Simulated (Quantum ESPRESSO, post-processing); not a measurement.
# NbN(001): a series in the number of layers, part 7 of 7

Aim: how the results for NbN(001) change with the number of layers.

Quantum ESPRESSO 7.5; plane-wave DFT, PBE, GBRV ultrasoft pseudopotentials.

So far. Step 8 (Relaxation with pw.x, 8 layers): The relaxation lowers the energy by 47 meV an atom. On the free atoms the largest force ends at 0.010 eV/Å. Step 9 (SCF with pw.x, 8 layers): Inside the slab this potential holds the local part of the pseudopotentials, which can be repulsive at the nuclei; only its value in the vacuum has a meaning of its own.

## (10) Relaxing the ions, 9 layers

System of this step: NbN(001), 9 layers. The cell holds 18 atoms: 9 Nb and 9 N. Its edges and angles: a = 3.123 Å, b = 3.123 Å, c = 33.707 Å, α = 90.0°, β = 90.0°, γ = 90.0°. It derives from NbN. Vacuum lies along c.

Contents of m6.relax.in:

```
&control
  prefix = 'm6.relax'
  outdir = './out'
  pseudo_dir = './pseudo'
  nstep = 40
  forc_conv_thr = 0.001
  calculation = 'relax'
/
&system
  ibrav = 0
  nat = 18
  ntyp = 2
  ecutwfc = 40
  ecutrho = 200
  occupations = 'smearing'
  smearing = 'mv'
  degauss = 0.02
/
&electrons
  conv_thr = 1e-08
  mixing_beta = 0.4
  electron_maxstep = 120
  mixing_mode = 'local-TF'
/
&ions
/
ATOMIC_SPECIES
  Nb  92.9064  nb_pbe_v1.uspp.F.UPF
  N   14.0070  n_pbe_v1.2.uspp.F.UPF
CELL_PARAMETERS angstrom
  3.12287028100000 0.00000000000000 0.00000000000000
  0.00000000000000 3.12287028100000 0.00000000000000
  0.00000000000000 0.00000000000000 33.70677142428959
ATOMIC_POSITIONS crystal
  Nb  0.000000000000 0.000000000000 0.237529691211
  N   0.500000000000 0.500000000000 0.237529691211
  Nb  0.500000000000 0.500000000000 0.303147268409
  N   0.000000000000 0.000000000000 0.303147268409
  Nb  0.000000000000 0.000000000000 0.368764845606 0 0 0
  N   0.500000000000 0.500000000000 0.368764845606 0 0 0
  Nb  0.500000000000 0.500000000000 0.434382422803 0 0 0
  N   0.000000000000 0.000000000000 0.434382422803 0 0 0
  Nb  0.000000000000 0.000000000000 0.500000000000 0 0 0
  N   0.500000000000 0.500000000000 0.500000000000 0 0 0
  Nb  0.500000000000 0.500000000000 0.565617577197 0 0 0
  N   0.000000000000 0.000000000000 0.565617577197 0 0 0
  Nb  0.000000000000 0.000000000000 0.631235154394 0 0 0
  N   0.500000000000 0.500000000000 0.631235154394 0 0 0
  Nb  0.500000000000 0.500000000000 0.696852731591
  N   0.000000000000 0.000000000000 0.696852731591
  Nb  0.000000000000 0.000000000000 0.762470308789
  N   0.500000000000 0.500000000000 0.762470308789
K_POINTS automatic
  12 12 1 0 0 0
```

Started as:

```
OMP_NUM_THREADS=1 mpirun -n 4 pw.x -nk 4 -in m6.relax.in > m6.relax.out
```

The program printed:

```text
[banner, memory and clock lines left out]
Program PWSCF v.7.5 starts
[...]
Message from routine setup:
[...]
number of electrons       =       162.00
     number of Kohn-Sham states=           97
     kinetic-energy cutoff     =      40.0000  Ry
     charge density cutoff     =     200.0000  Ry
[...]
number of k points=    28  Marzari-Vanderbilt smearing, width (Ry)=  0.0200
[...]
Dense  grid:   105951 G-vectors     FFT dimensions: (  27,  27, 288)
[...]
negative rho (up, down):  3.466E-03 0.000E+00
     Starting wfcs are  153 randomized atomic wfcs
[...]
negative rho (up, down):  1.186E-03 0.000E+00
[...]
estimated scf accuracy    <      11.50042803 Ry
[...]
negative rho (up, down):  2.150E-04 0.000E+00
[...]
estimated scf accuracy    <       3.44764473 Ry
[...]
negative rho (up, down):  1.238E-04 0.000E+00
[...]
estimated scf accuracy    <       0.26933204 Ry
[...]
negative rho (up, down):  9.909E-05 0.000E+00
[...]
estimated scf accuracy    <       0.25980907 Ry
[...]
negative rho (up, down):  5.118E-05 0.000E+00
[...]
estimated scf accuracy    <       0.22285964 Ry
[...]
negative rho (up, down):  3.358E-05 0.000E+00
[...]
estimated scf accuracy    <       0.13038919 Ry
[...]
negative rho (up, down):  2.981E-05 0.000E+00
[...]
estimated scf accuracy    <       0.02790191 Ry
[...]
negative rho (up, down):  3.785E-05 0.000E+00
[...]
estimated scf accuracy    <       0.04811952 Ry
[...]
negative rho (up, down):  3.422E-04 0.000E+00
[...]
estimated scf accuracy    <       0.00335986 Ry
[...]
negative rho (up, down):  7.896E-03 0.000E+00
[...]
estimated scf accuracy    <       0.02053998 Ry
[...]
negative rho (up, down):  3.979E-03 0.000E+00
[...]
estimated scf accuracy    <       0.00218406 Ry
[...]
negative rho (up, down):  4.044E-03 0.000E+00
[...]
estimated scf accuracy    <       0.00217151 Ry
[...]
negative rho (up, down):  3.657E-03 0.000E+00
[...]
estimated scf accuracy    <       0.00113798 Ry
[...]
negative rho (up, down):  3.552E-03 0.000E+00
[...]
estimated scf accuracy    <       0.00067978 Ry
[...]
negative rho (up, down):  3.345E-03 0.000E+00
[...]
estimated scf accuracy    <       0.00011575 Ry
[...]
negative rho (up, down):  3.284E-03 0.000E+00
[...]
estimated scf accuracy    <       0.00000508 Ry
[...]
negative rho (up, down):  3.281E-03 0.000E+00
[...]
estimated scf accuracy    <       0.00000093 Ry
[...]
negative rho (up, down):  3.302E-03 0.000E+00
[...]
estimated scf accuracy    <       0.00001056 Ry
[...]
negative rho (up, down):  3.280E-03 0.000E+00
[...]
estimated scf accuracy    <       0.00000043 Ry
[...]
negative rho (up, down):  3.286E-03 0.000E+00
[...]
estimated scf accuracy    <       0.00000002 Ry
[...]
negative rho (up, down):  3.297E-03 0.000E+00
[...]
the Fermi energy is    10.6828 ev
!    total energy              =   -1243.81526714 Ry
     estimated scf accuracy    <          7.5E-09 Ry
     smearing contrib. (-TS)   =      -0.00390615 Ry
     internal energy E=F+TS    =   -1243.81136100 Ry
[...]
one-electron contribution =  -17096.09578908 Ry
     hartree contribution      =    8601.43607042 Ry
     xc contribution           =    -214.85029460 Ry
     ewald contribution        =    7465.69865226 Ry
     convergence has been achieved in  21 iterations
     negative rho (up, down):  3.297E-03 0.000E+00
[...]
Total force =     0.155365     Total SCF correction =     0.000115
[...]
negative rho (up, down):  3.028E-03 0.000E+00
[...]
negative rho (up, down):  2.711E-03 0.000E+00
[...]
estimated scf accuracy    <       0.00554395 Ry
[...]
negative rho (up, down):  2.335E-03 0.000E+00
[...]
estimated scf accuracy    <       0.00164064 Ry
[...]
negative rho (up, down):  2.054E-03 0.000E+00
[...]
estimated scf accuracy    <       0.00050499 Ry
[...]
negative rho (up, down):  1.872E-03 0.000E+00
[...]
estimated scf accuracy    <       0.00025899 Ry
[...]
negative rho (up, down):  1.904E-03 0.000E+00
[...]
estimated scf accuracy    <       0.00017705 Ry
[...]
negative rho (up, down):  1.915E-03 0.000E+00
[...]
estimated scf accuracy    <       0.00010060 Ry
[...]
negative rho (up, down):  2.181E-03 0.000E+00
[...]
estimated scf accuracy    <       0.00005381 Ry
[...]
negative rho (up, down):  2.402E-03 0.000E+00
[...]
estimated scf accuracy    <       0.00001385 Ry
[...]
negative rho (up, down):  2.940E-03 0.000E+00
[...]
estimated scf accuracy    <       0.00000520 Ry
[...]
negative rho (up, down):  3.044E-03 0.000E+00
[...]
estimated scf accuracy    <       0.00000351 Ry
[...]
negative rho (up, down):  3.129E-03 0.000E+00
[...]
estimated scf accuracy    <       0.00000019 Ry
[...]
negative rho (up, down):  3.167E-03 0.000E+00
[...]
estimated scf accuracy    <       0.00000007 Ry
[...]
negative rho (up, down):  3.173E-03 0.000E+00
[...]
estimated scf accuracy    <       0.00000010 Ry
[...]
negative rho (up, down):  3.175E-03 0.000E+00
[...]
the Fermi energy is    10.7609 ev
!    total energy              =   -1243.83732488 Ry
     estimated scf accuracy    <          6.2E-09 Ry
     smearing contrib. (-TS)   =      -0.00435198 Ry
     internal energy E=F+TS    =   -1243.83297291 Ry
[...]
one-electron contribution =  -17145.31020722 Ry
     hartree contribution      =    8626.48440221 Ry
     xc contribution           =    -214.90103085 Ry
     ewald contribution        =    7489.89386296 Ry
     convergence has been achieved in  14 iterations
     negative rho (up, down):  3.175E-03 0.000E+00
[...]
Total force =     0.126675     Total SCF correction =     0.000392
[...]
WARNING: bfgs curvature condition failed, Theta= 0.988
[...]
negative rho (up, down):  3.397E-03 0.000E+00
[...]
negative rho (up, down):  3.265E-03 0.000E+00
[...]
estimated scf accuracy    <       0.01472992 Ry
[...]
negative rho (up, down):  3.074E-03 0.000E+00
[...]
estimated scf accuracy    <       0.00252894 Ry
[...]
negative rho (up, down):  2.938E-03 0.000E+00
[...]
estimated scf accuracy    <       0.00017176 Ry
[...]
negative rho (up, down):  2.842E-03 0.000E+00
[...]
estimated scf accuracy    <       0.00004980 Ry
[...]
negative rho (up, down):  2.847E-03 0.000E+00
[...]
estimated scf accuracy    <       0.00003061 Ry
[...]
negative rho (up, down):  2.889E-03 0.000E+00
[...]
estimated scf accuracy    <       0.00002618 Ry
[...]
negative rho (up, down):  2.951E-03 0.000E+00
[...]
estimated scf accuracy    <       0.00001139 Ry
[...]
negative rho (up, down):  3.178E-03 0.000E+00
[...]
estimated scf accuracy    <       0.00000733 Ry
[...]
negative rho (up, down):  3.435E-03 0.000E+00
[...]
estimated scf accuracy    <       0.00000221 Ry
[...]
negative rho (up, down):  3.565E-03 0.000E+00
[...]
estimated scf accuracy    <       0.00000099 Ry
[...]
negative rho (up, down):  3.645E-03 0.000E+00
[...]
estimated scf accuracy    <       0.00000038 Ry
[...]
negative rho (up, down):  3.647E-03 0.000E+00
[...]
estimated scf accuracy    <       0.00000061 Ry
[...]
negative rho (up, down):  3.673E-03 0.000E+00
[...]
estimated scf accuracy    <       0.00000005 Ry
[...]
negative rho (up, down):  3.681E-03 0.000E+00
[...]
```

Wall time 57 min (4 MPI ranks of Arm Neoverse V1, shared host); peak memory 1.3 GiB.

Relaxation path:

| step | energy less that of the first step (eV) | largest force (eV/Å) |
| --- | --- | --- |
| 1 | 0.0000 | 2.2607 |
| 2 | -0.3001 | 1.8487 |
| 3 | -0.5408 | 1.0712 |
| 4 | -0.6675 | 0.9771 |
| 5 | -0.7019 | 0.5530 |
| 6 | -0.7286 | 0.1086 |
| 7 | -0.7313 | 0.0814 |
| 8 | -0.7316 | 0.0601 |
| 9 | -0.7319 | 0.0390 |
| 10 | -0.7323 | 0.0397 |
| 11 | -0.7325 | 0.0316 |
| 12 | -0.7326 | 0.0241 |

The atoms that moved most (Å):

| atom | dx | dy | dz | length |
| --- | --- | --- | --- | --- |
| N2 | 0.000 | 0.000 | -0.167 | 0.167 |
| N18 | 0.000 | 0.000 | 0.167 | 0.167 |
| Nb17 | 0.000 | 0.000 | -0.158 | 0.158 |
| Nb1 | 0.000 | 0.000 | 0.158 | 0.158 |
| Nb3 | 0.000 | 0.000 | -0.060 | 0.060 |
| Nb15 | 0.000 | 0.000 | 0.060 | 0.060 |
| N16 | 0.000 | 0.000 | -0.019 | 0.019 |
| N4 | 0.000 | 0.000 | 0.019 | 0.019 |

The relaxation lowers the energy by 41 meV an atom. On the free atoms the largest force ends at 0.024 eV/Å.

Numbers from this step:

| Quantity | Value |
| --- | --- |
| free energy | -16923.7014 eV |
| Fermi energy | 10.70 eV |

## (11) Ground state, 9 layers

Contents of m6.esm.in:

```
&control
  prefix = 'm6.esm'
  outdir = './out'
  pseudo_dir = './pseudo'
  calculation = 'scf'
  tprnfor = .true.
/
&system
  ibrav = 0
  nat = 18
  ntyp = 2
  ecutwfc = 40
  ecutrho = 200
  occupations = 'smearing'
  smearing = 'mv'
  degauss = 0.02
  assume_isolated = 'esm'
  esm_bc = 'bc1'
/
&electrons
  conv_thr = 1e-08
  mixing_beta = 0.25
  electron_maxstep = 160
  mixing_mode = 'local-TF'
  mixing_ndim = 12
/
ATOMIC_SPECIES
  Nb  92.9064  nb_pbe_v1.uspp.F.UPF
  N   14.0070  n_pbe_v1.2.uspp.F.UPF
CELL_PARAMETERS angstrom
  3.12287028100000 0.00000000000000 0.00000000000000
  0.00000000000000 3.12287028100000 0.00000000000000
  0.00000000000000 0.00000000000000 33.70677142428959
ATOMIC_POSITIONS crystal
  Nb  0.000000000000 0.000000000000 -0.257781899800
  N   0.500000000000 0.500000000000 -0.267416452500
  Nb  0.500000000000 0.500000000000 -0.198634506800
  N   0.000000000000 0.000000000000 -0.196279223600
  Nb  0.000000000000 0.000000000000 -0.131235154400
  N   0.500000000000 0.500000000000 -0.131235154400
  Nb  0.500000000000 0.500000000000 -0.065617577200
  N   0.000000000000 0.000000000000 -0.065617577200
  Nb  0.000000000000 0.000000000000 0.000000000000
  N   0.500000000000 0.500000000000 0.000000000000
  Nb  0.500000000000 0.500000000000 0.065617577200
  N   0.000000000000 0.000000000000 0.065617577200
  Nb  0.000000000000 0.000000000000 0.131235154400
  N   0.500000000000 0.500000000000 0.131235154400
  Nb  0.500000000000 0.500000000000 0.198634506800
  N   0.000000000000 0.000000000000 0.196279223600
  Nb  0.000000000000 0.000000000000 0.257781899800
  N   0.500000000000 0.500000000000 0.267416452500
K_POINTS automatic
  12 12 1 0 0 0
```

Started as:

```
OMP_NUM_THREADS=1 mpirun -n 4 pw.x -nk 4 -in m6.esm.in > m6.esm.out
```

The program printed:

```text
[banner, memory and clock lines left out]
Program PWSCF v.7.5 starts
[...]
Message from routine setup:
[...]
number of electrons       =       162.00
     number of Kohn-Sham states=           97
     kinetic-energy cutoff     =      40.0000  Ry
     charge density cutoff     =     200.0000  Ry
[...]
number of k points=    28  Marzari-Vanderbilt smearing, width (Ry)=  0.0200
[...]
Dense  grid:   105951 G-vectors     FFT dimensions: (  27,  27, 288)
[...]
negative rho (up, down):  3.905E-03 0.000E+00
     Starting wfcs are  153 randomized atomic wfcs
[...]
negative rho (up, down):  2.458E-03 0.000E+00
[...]
estimated scf accuracy    <       8.79487984 Ry
[...]
negative rho (up, down):  3.376E-04 0.000E+00
[...]
estimated scf accuracy    <       5.61660298 Ry
[...]
negative rho (up, down):  5.190E-04 0.000E+00
[...]
estimated scf accuracy    <       3.26685955 Ry
[...]
negative rho (up, down):  1.038E-03 0.000E+00
[...]
estimated scf accuracy    <       0.76107312 Ry
[...]
negative rho (up, down):  2.965E-04 0.000E+00
[...]
estimated scf accuracy    <       7.69150172 Ry
[...]
negative rho (up, down):  6.991E-05 0.000E+00
[...]
estimated scf accuracy    <       6.04420701 Ry
[...]
negative rho (up, down):  8.526E-05 0.000E+00
[...]
estimated scf accuracy    <       0.51099297 Ry
[...]
negative rho (up, down):  8.423E-05 0.000E+00
[...]
estimated scf accuracy    <       0.21785009 Ry
[...]
negative rho (up, down):  8.472E-05 0.000E+00
[...]
estimated scf accuracy    <       0.21640329 Ry
[...]
negative rho (up, down):  1.275E-04 0.000E+00
[...]
estimated scf accuracy    <       0.12777106 Ry
[...]
negative rho (up, down):  3.641E-04 0.000E+00
[...]
estimated scf accuracy    <       0.10220434 Ry
[...]
negative rho (up, down):  3.497E-04 0.000E+00
[...]
estimated scf accuracy    <       0.24451326 Ry
[...]
negative rho (up, down):  4.657E-03 0.000E+00
[...]
estimated scf accuracy    <       0.00000468 Ry
[...]
negative rho (up, down):  4.664E-03 0.000E+00
[...]
estimated scf accuracy    <       0.00000220 Ry
[...]
negative rho (up, down):  4.669E-03 0.000E+00
[...]
estimated scf accuracy    <       0.00000100 Ry
[...]
negative rho (up, down):  4.671E-03 0.000E+00
[...]
estimated scf accuracy    <       0.00000013 Ry
[...]
negative rho (up, down):  4.674E-03 0.000E+00
[...]
estimated scf accuracy    <       0.00000027 Ry
[...]
negative rho (up, down):  4.669E-03 0.000E+00
[...]
estimated scf accuracy    <       0.00000012 Ry
[...]
negative rho (up, down):  4.675E-03 0.000E+00
[...]
estimated scf accuracy    <       0.00000010 Ry
[...]
negative rho (up, down):  4.673E-03 0.000E+00
[...]
estimated scf accuracy    <       0.00000003 Ry
[...]
negative rho (up, down):  4.667E-03 0.000E+00
[...]
estimated scf accuracy    <       0.00000003 Ry
[...]
negative rho (up, down):  4.667E-03 0.000E+00
[...]
the Fermi energy is    -3.1762 ev
!    total energy              =   -1243.86911605 Ry
     estimated scf accuracy    <          9.5E-09 Ry
     smearing contrib. (-TS)   =      -0.00419324 Ry
     internal energy E=F+TS    =   -1243.86492282 Ry
[...]
one-electron contribution =  117961.14707609 Ry
     hartree contribution      =  -59009.58698700 Ry
     xc contribution           =    -214.95238253 Ry
     ewald contribution        =  -59980.47262938 Ry
     convergence has been achieved in  54 iterations
     negative rho (up, down):  4.667E-03 0.000E+00
[...]
Total force =     0.051786     Total SCF correction =     0.000200
[...]
```

Elapsed: 23 min, on 4 MPI ranks; peak memory 1.3 GiB; 1.5 h of CPU time.

Read from the output:

| Quantity | Value |
| --- | --- |
| free energy | -16923.7015 eV |
| Fermi energy | -3.176 eV |
| vacuum line at the lower end of the cell, over the Fermi level | 3.176 eV |
| vacuum line at the upper end of the cell, over the Fermi level | 3.176 eV |

Inside the slab this potential holds the local part of the pseudopotentials, which can be repulsive at the nuclei; only its value in the vacuum has a meaning of its own.

## (12) The series side by side

The series in one table:

| the number of layers | energy (eV) | work function (eV) |
| --- | --- | --- |
| 3 layers | -5640.1164 | 3.31 |
| 4 layers | -7521.1211 | 3.223 |
| 5 layers | -9401.4506 | 3.209 |
| 6 layers | -11282.1342 | 3.19 |
| 7 layers | -13162.5721 | 3.158 |
| 8 layers | -15043.1987 | 3.163 |
| 9 layers | -16923.7015 | 3.176 |

## (13) By hand

γ = intercept/(2A) = 1.0883 eV / (2 × 9.752 Å²) × 16.02 = 0.89 J/m².

## (14) Outcome

| Property | Result |
| --- | --- |
| surface energy from the intercept | 0.89 J/m² |
| work function at 9 layers | 3.18 eV |

**Reading.** The series holds 7 members; surface energy from the intercept: 0.89 J/m²; work function at 9 layers: 3.18 eV (PBE, GBRV ultrasoft). A line through the energies of all but the thinnest slab has a slope of -1880.5310 eV a layer and leaves residuals that spread over 201 meV, worth 0.17 J/m². The work function spans 3.16 to 3.31 eV and over the last three members 0.02 eV. Unreconstructed faces. One mesh, so part of the swing with thickness is sampling.

[Logs are printed without paths, hosts, clocks, repeated set-up lines and the standing remarks that a program may print on its own settings, such as how far it seeks lower states.]

[Hosts, paths, dates, database ids (printed as entryN), source tags and the programs' standing remarks are cut or masked in the printed files.]

[Maps of the electrostatic potential energy from the unnamed code leave out the sawtooth potential of an applied field or a dipole correction, so their vacuum need not be flat; planar profiles and work functions include it.]
